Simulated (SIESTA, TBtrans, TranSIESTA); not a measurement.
# 13 atomic layers of ZnSe(001), Se-terminated, between Fe(100) leads: electron transport, part 2 of 4

Aim: the magnetoresistance of 13 atomic layers of ZnSe(001), Se-terminated, between Fe(100) leads. The current runs along the third cell vector; the first and last atoms are layers of the leads.

SIESTA 5.4.2, TranSIESTA 5.4.2 and TBtrans 5.4.2; LDA, numerical atomic orbitals (SZP), PseudoDojo norm-conserving files converted to PSML; Green functions with half-infinite leads (the session's first sound run).

So far. Step 2 (Bulk run of the lead): SIESTA lists orbital radii in bohr. The longest on the lead's atoms, 6.52 bohr, is 3.45 Å, so two such orbitals overlap up to 6.90 Å; the nearest atoms of layers two apart are 10.11 Å apart. The projectors of the pseudopotentials let the Hamiltonian reach a little farther than the overlap.

## Step 3: Self-consistent junction, 0 V, case parallel

This step: LDA, numerical atomic orbitals (SZP), PseudoDojo norm-conserving files converted to PSML; open system by non-equilibrium Green functions (TranSIESTA 5.4.2).

The scattering region is made self-consistent with the leads attached; the density comes from a contour in the complex plane, and the charge is free to flow in or out.

The input, DEV.fdf:

```
SystemLabel DEV
NumberOfAtoms 47
NumberOfSpecies 3
%block ChemicalSpeciesLabel
  1 26 Fe
  2 34 Se
  3 30 Zn
%endblock ChemicalSpeciesLabel
LatticeConstant 1.0 Ang
%block LatticeVectors
  4.002224 0.000000 0.000000
  0.000000 4.002224 0.000000
  0.000000 0.000000 43.395970
%endblock LatticeVectors
AtomicCoordinatesFormat Ang
%block AtomicCoordinatesAndAtomicSpecies
  0.000000 0.000000 0.707500 1
  2.001112 2.001112 0.707500 1
  2.001112 0.000000 2.122500 1
  0.000000 2.001112 2.122500 1
  0.000000 0.000000 3.537500 1
  2.001112 2.001112 3.537500 1
  2.001112 0.000000 4.952500 1
  0.000000 2.001112 4.952500 1
  0.000000 0.000000 6.367500 1
  2.001112 2.001112 6.367500 1
  2.001112 0.000000 7.782500 1
  0.000000 2.001112 7.782500 1
  0.000000 0.000000 9.197500 1
  2.001112 2.001112 9.197500 1
  2.001112 0.000000 10.612500 1
  0.000000 2.001112 10.612500 1
  0.000000 0.000000 12.272485 2
  2.001112 0.000000 13.725485 3
  2.001112 2.001112 15.178485 2
  0.000000 2.001112 16.631485 3
  0.000000 0.000000 18.084485 2
  2.001112 0.000000 19.537485 3
  2.001112 2.001112 20.990485 2
  0.000000 2.001112 22.443485 3
  0.000000 0.000000 23.896485 2
  2.001112 0.000000 25.349485 3
  2.001112 2.001112 26.802485 2
  0.000000 2.001112 28.255485 3
  0.000000 0.000000 29.708485 2
  2.001112 0.000000 31.368470 1
  0.000000 2.001112 31.368470 1
  0.000000 0.000000 32.783470 1
  2.001112 2.001112 32.783470 1
  2.001112 0.000000 34.198470 1
  0.000000 2.001112 34.198470 1
  0.000000 0.000000 35.613470 1
  2.001112 2.001112 35.613470 1
  2.001112 0.000000 37.028470 1
  0.000000 2.001112 37.028470 1
  0.000000 0.000000 38.443470 1
  2.001112 2.001112 38.443470 1
  2.001112 0.000000 39.858470 1
  0.000000 2.001112 39.858470 1
  0.000000 0.000000 41.273470 1
  2.001112 2.001112 41.273470 1
  2.001112 0.000000 42.688470 1
  0.000000 2.001112 42.688470 1
%endblock AtomicCoordinatesAndAtomicSpecies
%block DM.InitSpin
  1 2.50
  2 2.50
  3 2.50
  4 2.50
  5 2.50
  6 2.50
  7 2.50
  8 2.50
  9 2.50
  10 2.50
  11 2.50
  12 2.50
  13 2.50
  14 2.50
  15 2.50
  16 2.50
  30 2.50
  31 2.50
  32 2.50
  33 2.50
  34 2.50
  35 2.50
  36 2.50
  37 2.50
  38 2.50
  39 2.50
  40 2.50
  41 2.50
  42 2.50
  43 2.50
  44 2.50
  45 2.50
  46 2.50
  47 2.50
%endblock DM.InitSpin
XC.Functional LDA
XC.Authors PW92
PAO.BasisSize SZP
PAO.EnergyShift 0.01 Ry
PAO.SplitNorm 0.15
Mesh.Cutoff 300 Ry
ElectronicTemperature 300 K
Spin polarized
MaxSCFIterations 200
SCF.MustConverge true
SCF.DM.Tolerance 0.002
SCF.H.Tolerance 0.03 eV
TS.SCF.DM.Tolerance 0.0001
TS.SCF.H.Tolerance 2.205e-04 Ry
SCF.Mixer.Method Pulay
SCF.Mixer.Weight 0.05
SCF.Mixer.History 10
WriteMullikenPop 1
%block kgrid.MonkhorstPack
  6 0 0 0.0
  0 6 0 0.0
  0 0 2 0.0
%endblock kgrid.MonkhorstPack
%block TS.Elecs
  Left
  Right
%endblock TS.Elecs
%block TS.Elec.Left
  HS ELEC.TSHS
  DM-init bulk
  chemical-potential Left
  semi-inf-direction -A3
  electrode-position 1
  bulk true
  Eta 0.0001 eV
  Out-of-core true
  tbt.Out-of-core false
%endblock TS.Elec.Left
%block TS.Elec.Right
  HS ELEC.TSHS
  DM-init bulk
  chemical-potential Right
  semi-inf-direction +A3
  electrode-position end -1
  bulk true
  Eta 0.0001 eV
  Out-of-core true
  tbt.Out-of-core false
%endblock TS.Elec.Right
%block TS.ChemPots
  Left
  Right
%endblock TS.ChemPots
%block TS.ChemPot.Left
  mu V/2
  contour.eq
    begin
      C-Left
      T-Left
    end
%endblock TS.ChemPot.Left
%block TS.Contour.C-Left
  part circle
  from -150.0 eV + V/2 to -10 kT + V/2
  points 40
  method g-legendre
%endblock TS.Contour.C-Left
%block TS.Contour.T-Left
  part tail
  from prev to inf
  points 10
  method g-fermi
%endblock TS.Contour.T-Left
%block TS.ChemPot.Right
  mu -V/2
  contour.eq
    begin
      C-Right
      T-Right
    end
%endblock TS.ChemPot.Right
%block TS.Contour.C-Right
  part circle
  from -150.0 eV - V/2 to -10 kT - V/2
  points 40
  method g-legendre
%endblock TS.Contour.C-Right
%block TS.Contour.T-Right
  part tail
  from prev to inf
  points 10
  method g-fermi
%endblock TS.Contour.T-Right
TS.Elecs.Neglect.Principal true
TS.Contours.Eq.Pole 2.5 eV
%block TS.Contours.nEq
  neq
%endblock TS.Contours.nEq
%block TS.Contour.nEq.neq
  part line
  from -|V|/2 - 5 kT to |V|/2 + 5 kT
  delta 0.02 eV
  method mid-rule
%endblock TS.Contour.nEq.neq
Diag.ParallelOverK true
SaveElectrostaticPotential true
DM.UseSaveDM true
SolutionMethod transiesta
TS.Voltage 0 eV
TS.SCF.dQ.Converge false
TS.Contours.nEq.Eta 0.005 eV
```

Run with:

```console
> OMP_NUM_THREADS=1 mpirun -n 4 siesta DEV.fdf > parallel.scf0.out
```

The program printed:

```text
[set-up: chosen lines alone; mixer, timer, moment and ruler lines and repeats of a warning are left out throughout]
                           *  WELCOME TO SIESTA  *
reinit: Reading from file DEV.fdf
reinit: System Label: DEV
Semicore shell(s) with  8 electrons included in the valence for Fe
Semicore shell(s) with 10 electrons included in the valence for Se
Semicore shell(s) with  8 electrons included in the valence for Zn
# WARNING: This information might be incomplete!
siesta: System type = bulk
initatomlists: Number of atoms, orbitals, and projectors:     47   618   846
redata: Spin configuration                          = collinear
redata: Mesh Cutoff                                 =   300.0000 Ry
redata: Max. number of SCF Iter                     =      200
Total number of electrons:   776.000000
siesta: k-grid: Number of k-points = 46
Electrode: Left has very few k-points in the semi-infinite direction, at least 20 is recommended.
ts: Voltage                                         =    0.0000 Volts
ts: Electronic temperature                          =  300.000000 K
ts: Solution method                                 =    BTD
ts:           >> Electrodes <<
ts: >> Left
ts:   Semi-infinite direction for electrode         = negative wrt. E3
ts:   Chemical shift                                =    0.000000 eV
ts:   Electronic temperature                        =  300.000000 K
ts:   Bulk H, S in electrode region                 =    T
ts: >> Right
ts:   Semi-infinite direction for electrode         = positive wrt. E3
ts:   Chemical shift                                =    0.000000 eV
ts:   Electronic temperature                        =  300.000000 K
ts:   Bulk H, S in electrode region                 =    T
ts:            >> Residual contour <<
ts:    Number of poles                              =   16
ts:          >> Equilibrium contour <<
 Left principal cell is perfect!
 Right principal cell is perfect!
Attempting to read DM, EDM from TSDE file... Failed...
Attempting to read DM from file... Failed...
transiesta: Initialization run using siesta
InitMesh: MESH = 48 x 48 x 480 = 1105920
InitMesh: Mesh cutoff (required, used) =   300.000   338.132 Ry
[...]
iscf     Eharris(eV)        E_KS(eV)     FreeEng(eV)     dDmax    Ef(eV) dHmax(eV)
   scf:    1  -114669.326795  -153582.358820  -153582.516515  0.974753 -1.367572**********
   scf:    2  1993112.912157   482600.215101   482600.183568  6.248147-25.623792**********
   scf:    3  -231555.764776   -70822.622525   -70822.742593  6.226506 -1.476118**********
   scf:    4  -182825.917947  -152135.060448  -152135.171571  2.675784 -3.961150**********
   scf:    5  -174183.944670  -165095.734912  -165095.892082  0.448400 -3.270246**********
   scf:    6  -158954.640389  -170501.349727  -170501.456770  0.336904 -1.900755611.838829
   scf:    7  -170233.828541  -170571.505398  -170571.612213  0.163224 -1.924064555.204228
   scf:    8  -169444.505039  -172448.627997  -172448.706798  0.432731 -3.344503247.410537
   scf:    9  -171381.885254  -172663.448913  -172663.521944  0.385955 -2.709296196.780196
   scf:   10  -172048.610859  -172385.624587  -172385.703200  0.085187 -2.659500275.191155
   scf:   11  -171355.224766  -172109.647573  -172109.755963  0.259286 -3.380201432.615478
   scf:   12  -170775.818983  -171558.973027  -171559.058236  0.197678 -3.986690492.110229
[... 37 further cycles ...]
ts-scf:   13  -205908.602299  -205908.570415  -205908.570415  0.000395 -4.598475  0.026301
ts-q:         D        E1        C1        E2        C2         dQ    Qup-Qdn
ts-q:   391.057   191.067     0.952   191.067     0.925  0.153E-03  0.743E+02
ts-scf:   14  -205908.562205  -205908.566195  -205908.566195  0.000151 -4.598475  0.022351
ts-q:   391.058   191.067     0.951   191.067     0.924 -0.227E-03  0.743E+02
ts-scf:   15  -205908.511074  -205908.538905  -205908.538905  0.000262 -4.598475  0.028566
ts-q:   391.058   191.067     0.951   191.067     0.924 -0.552E-04  0.743E+02
ts-scf:   16  -205908.533048  -205908.535854  -205908.535854  0.000072 -4.598475  0.022558
ts-q:   391.059   191.067     0.951   191.067     0.924  0.272E-04  0.743E+02
ts-scf:   17  -205908.507986  -205908.521859  -205908.521859  0.000248 -4.598475  0.017244
ts-q:   391.059   191.067     0.951   191.067     0.924  0.341E-03  0.743E+02
ts-scf:   18  -205908.510114  -205908.515762  -205908.515762  0.000163 -4.598475  0.009799
ts-q:   391.060   191.067     0.951   191.067     0.924  0.588E-03  0.743E+02
ts-scf:   19  -205908.515975  -205908.515693  -205908.515693  0.000104 -4.598475  0.005782
ts-q:   391.060   191.067     0.950   191.067     0.924  0.733E-03  0.743E+02
ts-scf:   20  -205908.520680  -205908.518083  -205908.518083  0.000147 -4.598475  0.004643
ts-q:   391.061   191.067     0.950   191.067     0.924  0.797E-03  0.744E+02
ts-scf:   21  -205908.543206  -205908.530591  -205908.530591  0.000535 -4.598475  0.008651
[... cut ...]
[...]
transiesta: Charge distribution, target =    776.00000
Total charge                  [Q]  :    425.18490    350.81594    776.00084
Device                        [D]  :    207.40989    183.65121
Left                          [E1] :   108.18047     82.88613
Left                 / device [C1] :     0.49963      0.44993
Right                         [E2] :   108.18047     82.88613
Right                / device [C2] :     0.45532      0.46827
Other                         [O]  :      0.45914      0.47427
Excess charge                [dQ]  :  8.40179E-04
[...]
siesta: Final energy (eV):
siesta:  Band Struct. =  -29443.231629
siesta:       Kinetic =   83664.939620
siesta:       Hartree =  299571.406105
siesta:         Edftu =       0.000000
siesta:       Eso     =       0.000000
siesta:    Ext. field =       0.000000
siesta:         Exch. =  -22616.298084
siesta:         Corr. =   -1856.958271
siesta:     Bulk bias =       0.000000
siesta:   Exch.-corr. =  -24473.256356
siesta:  Ion-electron = -688442.972853
siesta:       Ion-ion =  156690.585031
siesta:       Ekinion =       0.000000
siesta: D3 dispersion =       0.000000
siesta:         Total = -172989.298453
ts:         E-dN  =       0.000000
ts:     Band Stru =  -15535.135218
ts:       Kinetic =   45866.471643
ts:      Ion-elec = -683563.740983
ts:         Total = -205908.534560
siesta:         Fermi =      -4.598475
[...]
WARNING: BASIS_ENTHALPY and BASIS_HARRIS_ENTHALPY files are deprecated. They will be removed in future releases.
[...]
Job completed
Job completed
```

It took 26 min on 4 MPI ranks of Arm Neoverse V1, shared host; peak memory 1.5 GiB.

Numbers from this step:

| Item | Value |
| --- | --- |
| orbitals | 618 |
| excess charge of the open region | 8.40e-4 e |

Mulliken moment by element, in μB:

| element | atoms | mean | spread (r.m.s.) | least | largest |
| --- | --- | --- | --- | --- | --- |
| Fe | 34 | 2.18 | 0.19 | 2.09 | 2.71 |
| Se | 7 | 0.01 | 0.01 | 0.00 | 0.03 |
| Zn | 6 | 0.01 | 0.01 | 0.00 | 0.02 |

The atoms farthest from the mean of their element:

| atom | x, y, z (Å) | Mulliken moment (μB) |
| --- | --- | --- |
| Fe15 | 2.00, 0.00, 10.61 | 2.71 |
| Fe31 | 0.00, 2.00, 31.37 | 2.71 |
| Fe16 | 0.00, 2.00, 10.61 | 2.67 |
| Fe30 | 2.00, 0.00, 31.37 | 2.67 |
| Fe35 | 0.00, 2.00, 34.20 | 2.09 |
| Fe34 | 2.00, 0.00, 34.20 | 2.10 |
| Fe32 | 0.00, 0.00, 32.78 | 2.10 |
| Fe14 | 2.00, 2.00, 9.20 | 2.27 |

The open region is not held to a fixed charge; it ends 8.4e-4 electron over neutrality, which is small.

(Part 2 of 4 ends here.)

[Logs are printed without paths, hosts, clocks, repeated set-up lines and the standing remarks that a program may print on its own settings, such as how far it seeks lower states.]

[Hosts, paths, dates, database ids (printed as entryN), source tags and the programs' standing remarks are cut or masked in the printed files.]

[The hand estimate by Mott's formula is printed only where it lies within 25 % of the full integral.]
